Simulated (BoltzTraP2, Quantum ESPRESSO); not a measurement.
# Band extrema and thermoelectric coefficients of CsH (invented, NiAs type), part 6 of 6

Wanted: the gap, valleys, effective masses and constant-relaxation-time transport of CsH (invented, NiAs type).

Quantum ESPRESSO 7.5; DFT PBEsol, scalar-relativistic, plane waves, PseudoDojo norm-conserving pseudopotentials.

So far, hole density-of-states mass at 300 K (m_e): step 8 (transport from the interpolated bands) 1.42.

### Step 9. BoltzTraP2

BoltzTraP2 reads the same dense bands, as an independent check.

This step: DFT PBEsol, scalar-relativistic, plane waves, PseudoDojo norm-conserving pseudopotentials; rigid bands, constant relaxation time (BoltzTraP2 26.3.1).

Run with:

```sh
btp2 -vv -n 4 interpolate -m 5 -e -0.11 -E 0.11 x.save
btp2 -vv -n 4 integrate interpolation.bt2 300:1000:300
```

Numbers of over 12 decimals in the logs are rounded to 6 here.

Log:

```text
[... loader messages cut ...]
INFO    │ successfully loaded a Quantum ESPRESSO calculation
INFO    │ Fermi energy: 0.137899
INFO    │ Number of independent second-order linear response tensors: 2
INFO    │ Nvalence (before BANDANA) = 20
INFO    │ BANDANA output
INFO    │ 8 0.068447 0.115010 True
INFO    │ 9 0.098348 0.137899 True
INFO    │ 10 0.211389 0.270699 True
INFO    │ 11 0.239310 0.284302 True
INFO    │ Nvalence (after BANDANA chops off low and high lying bands) = 4.0
INFO    │ there are 185 irreducible k points in the input
INFO    │ 925 irreducible k points have been requested
INFO    │ 24 unique rotations
INFO    │ 22200 total k points in the sphere
INFO    │ 1143 irreducible k points have been generated
INFO    │ the interpolation took 0.142 s
INFO    │ about to save the results to <dir>
INFO    │ saving the results took 0.034 s
INFO    │ successfully loaded a BT2 calculation
INFO    │ Fermi energy: 0.137899
INFO    │ sucessfully loaded interpolation.bt2
INFO    │ rebuilding the bands took 0.162 s
INFO    │ computing the DOS took 0.0899 s
INFO    │ smoothing the DOS took 0.000469 s
INFO    │ Temperatures: [300. 600. 900.]
INFO    │ Fermi level from DFT: 0.137899
INFO    │ Refined Fermi level: 0.174725
INFO    │ Intrinsic chemical potential for each T: [0.17472487 0.17472487 0.17472487]
INFO    │ Chemical potentials: [0.09477942 0.09525388 0.09572833 0.09620278 0.09667724 0.09715169
INFO    │  ...
INFO    │ computing the FD moments took 0.0712 s
INFO    │ trace output file: interpolation.trace
INFO    │ conductivity/seebeck output file: interpolation.condtens
INFO    │ Hall coefficient output file: interpolation.halltens
INFO    │ JSON output file: interpolation.btj
```

Elapsed: 3.2 s, on 4 threads of Arm Neoverse V2, shared host; peak memory 0.24 GiB; 3.5 s of CPU time.

Resolved: 1.6 or more steps of the interpolation mesh to the thermal or Fermi wavevector, and some 400 points in the thermal shell; interpolated between the rows of .condtens and .halltens to the stated doping; y agrees with x. Transport, by row:

| T (K) | doping (cm^-3, + holes) | mu - E_VBM (eV) | S x (uV/K) | S z (uV/K) | sigma/tau x (1/(Ω m s)) | sigma/tau z (1/(Ω m s)) | kappa_e/tau x (W/(m K s)) | kappa_e/tau z (W/(m K s)) | R_H xyz, B along z (cm³/C) | resolved by the mesh |
| --- | --- | --- | --- | --- | --- | --- | --- | --- | --- | --- |
| 300 | -1.00e21 | 2.314 | -35.5 | -34.9 | 5.32e19 | 3.25e19 | 3.99e14 | 2.43e14 | -0.00631 | yes |
| 300 | -3.00e20 | 2.145 | -73.2 | -66.3 | 1.75e19 | 1.21e19 | 1.20e14 | 7.81e13 | -0.0206 | no |
| 300 | -1.00e20 | 2.062 | -128.1 | -126 | 5.93e18 | 4.20e18 | 3.72e13 | 2.56e13 | -0.0625 | no |
| 300 | -3.00e19 | 2.009 | -215.3 | -215.4 | 1.79e18 | 1.27e18 | 1.05e13 | 7.12e12 | -0.21 | yes |
| 300 | -1.00e19 | 1.974 | -304.2 | -306.1 | 6.00e17 | 4.22e17 | 3.41e12 | 2.30e12 | -0.632 | yes |
| 300 | -1.00e18 | 1.911 | -499.7 | -502.6 | 6.00e16 | 4.20e16 | 3.37e11 | 2.26e11 | -6.33 | yes |
| 300 | 1.00e18 | 0.0967 | 535.3 | 545 | 4.08e16 | 4.07e16 | 2.27e11 | 2.25e11 | 5.8 | yes |
| 300 | 1.00e19 | 0.0351 | 338.8 | 347.5 | 4.08e17 | 4.10e17 | 2.28e12 | 2.29e12 | 0.578 | yes |
| 300 | 3.00e19 | 0.0025 | 248 | 255.3 | 1.22e18 | 1.24e18 | 6.93e12 | 7.05e12 | 0.192 | yes |
| 300 | 1.00e20 | -0.0426 | 156.6 | 162 | 3.96e18 | 4.14e18 | 2.41e13 | 2.47e13 | 0.0574 | no |
| 300 | 3.00e20 | -0.1052 | 94.1 | 94 | 1.12e19 | 1.20e19 | 7.36e13 | 7.73e13 | 0.0191 | no |
| 300 | 1.00e21 | -0.2165 | 51.7 | 49.6 | 3.13e19 | 3.30e19 | 2.22e14 | 2.36e14 | 0.0059 | yes |
| 600 | -1.00e21 | 2.305 | -68.4 | -73.2 | 5.35e19 | 3.33e19 | 7.33e14 | 4.98e14 | -0.0062 | yes |
| 600 | -3.00e20 | 2.128 | -129.1 | -121.2 | 1.72e19 | 1.14e19 | 2.15e14 | 1.42e14 | -0.0206 | yes |
| 600 | -1.00e20 | 2.031 | -205.9 | -199.3 | 5.83e18 | 4.00e18 | 6.89e13 | 4.51e13 | -0.0622 | yes |
| 600 | -3.00e19 | 1.954 | -302.5 | -296.9 | 1.76e18 | 1.22e18 | 2.01e13 | 1.32e13 | -0.208 | yes |
| 600 | -1.00e19 | 1.892 | -395 | -389.9 | 5.88e17 | 4.06e17 | 6.66e12 | 4.34e12 | -0.625 | yes |
| 600 | -1.00e18 | 1.771 | -592.4 | -587.5 | 5.88e16 | 4.07e16 | 6.62e11 | 4.31e11 | -6.25 | yes |
| 600 | 1.00e18 | 0.2517 | 633.9 | 638 | 3.69e16 | 3.87e16 | 4.08e11 | 4.36e11 | 5.85 | yes |
| 600 | 1.00e19 | 0.1315 | 436.2 | 440.2 | 3.68e17 | 3.86e17 | 4.09e12 | 4.38e12 | 0.585 | yes |
| 600 | 3.00e19 | 0.0722 | 343.2 | 346.9 | 1.10e18 | 1.16e18 | 1.23e13 | 1.32e13 | 0.195 | yes |
| 600 | 1.00e20 | 0.0014 | 245 | 247.9 | 3.59e18 | 3.80e18 | 4.09e13 | 4.46e13 | 0.0585 | yes |
| 600 | 3.00e20 | -0.0775 | 164.6 | 166.3 | 1.02e19 | 1.09e19 | 1.21e14 | 1.36e14 | 0.0196 | yes |
| 600 | 1.00e21 | -0.1983 | 95.8 | 101.5 | 2.94e19 | 3.15e19 | 3.62e14 | 4.40e14 | 0.00596 | yes |
| 900 | -1.00e21 | 2.291 | -98.9 | -106.4 | 5.26e19 | 3.39e19 | 1.02e15 | 7.15e14 | -0.0062 | yes |
| 900 | -3.00e20 | 2.101 | -173.1 | -170 | 1.68e19 | 1.10e19 | 3.01e14 | 2.11e14 | -0.0207 | yes |
| 900 | -1.00e20 | 1.983 | -257.1 | -252.2 | 5.68e18 | 3.79e18 | 9.83e13 | 6.78e13 | -0.0621 | yes |
| 900 | -3.00e19 | 1.877 | -356.7 | -351.6 | 1.72e18 | 1.15e18 | 2.92e13 | 2.00e13 | -0.207 | yes |
| 900 | -1.00e19 | 1.789 | -450.2 | -445.1 | 5.72e17 | 3.86e17 | 9.68e12 | 6.63e12 | -0.622 | yes |
| 900 | -1.00e18 | 1.609 | -648 | -642.9 | 5.73e16 | 3.86e16 | 9.64e11 | 6.59e11 | -6.23 | yes |
| 900 | 1.00e18 | 0.4347 | 693.9 | 703.6 | 3.21e16 | 3.46e16 | 4.73e11 | 6.14e11 | 6.06 | yes |
| 900 | 1.00e19 | 0.2554 | 495.9 | 505.7 | 3.20e17 | 3.46e17 | 4.73e12 | 6.15e12 | 0.606 | yes |
| 900 | 3.00e19 | 0.1685 | 402.1 | 411.9 | 9.56e17 | 1.03e18 | 1.42e13 | 1.85e13 | 0.202 | yes |
| 900 | 1.00e20 | 0.0695 | 301.3 | 311.4 | 3.14e18 | 3.40e18 | 4.66e13 | 6.15e13 | 0.0607 | yes |
| 900 | 3.00e20 | -0.0308 | 214.2 | 225.6 | 9.01e18 | 9.85e18 | 1.35e14 | 1.83e14 | 0.0203 | yes |
| 900 | 1.00e21 | -0.1671 | 130.3 | 148.3 | 2.63e19 | 2.95e19 | 3.92e14 | 5.75e14 | 0.00614 | yes |

Where its mesh resolves the carriers it lies within 3 µV/K of the own sums, in the mean over directions.

### Step 10. What came out

```yaml
gap: 2.000 eV, direct
valence_band_maximum: M
conduction_band_minimum: M
electron_masses_m: 0.377, 0.518, 0.663
electron_valleys: 3
hole_masses_m: 0.487, 0.623, 0.883
hole_valleys: 3
seebeck_coefficient_at_300_k_n_type_1e19_cm_minus3_x_y_z: -305, -305, -311 µV/K
seebeck_coefficient_at_300_k_p_type_1e19_cm_minus3_x_y_z: 339, 339, 345 µV/K
```

What this shows: CsH (invented, NiAs type) has a direct gap of 2.00 eV at this level, from M to M, with conductivity masses of 0.49 mₑ (from the curvature) for electrons and 0.63 mₑ for holes. The conduction valley is anisotropic: its heaviest mass is 1.8 times its lightest. At 1e20 cm⁻³ and 300 K the power factor over τ is about equal for electrons and holes. BoltzTraP2 and the finer own interpolation differ by 0 µV/K in the median over 32 shared points, 3 at most. Between 1e17 and 1e18 cm⁻³ the Seebeck coefficient of holes falls by 198 µV/K, the (k/e) ln 10 = 198 µV/K a decade of a non-degenerate gas. The Lorenz number goes from 1.84 there (1.86 for one parabolic band at constant τ) to 2.35 at 1e21 cm⁻³, near the degenerate limit of 2.44, in 1e-8 V²/K². Semilocal functionals usually give gaps that are too small, and light masses that are too light along with them. Spin–orbit coupling is left out, which can shift and split bands of the heavier elements. The structure was built on a prototype and is not known to exist; its stability against other structures was not tested.

[Launcher and loader lines and one remark on files are left out of these logs.]

[Logs are printed without paths, hosts, clocks, repeated set-up lines and the standing remarks that a program may print on its own settings, such as how far it seeks lower states.]

[Hosts, paths, dates, database ids (printed as entryN), source tags and the programs' standing remarks are cut or masked in the printed files.]
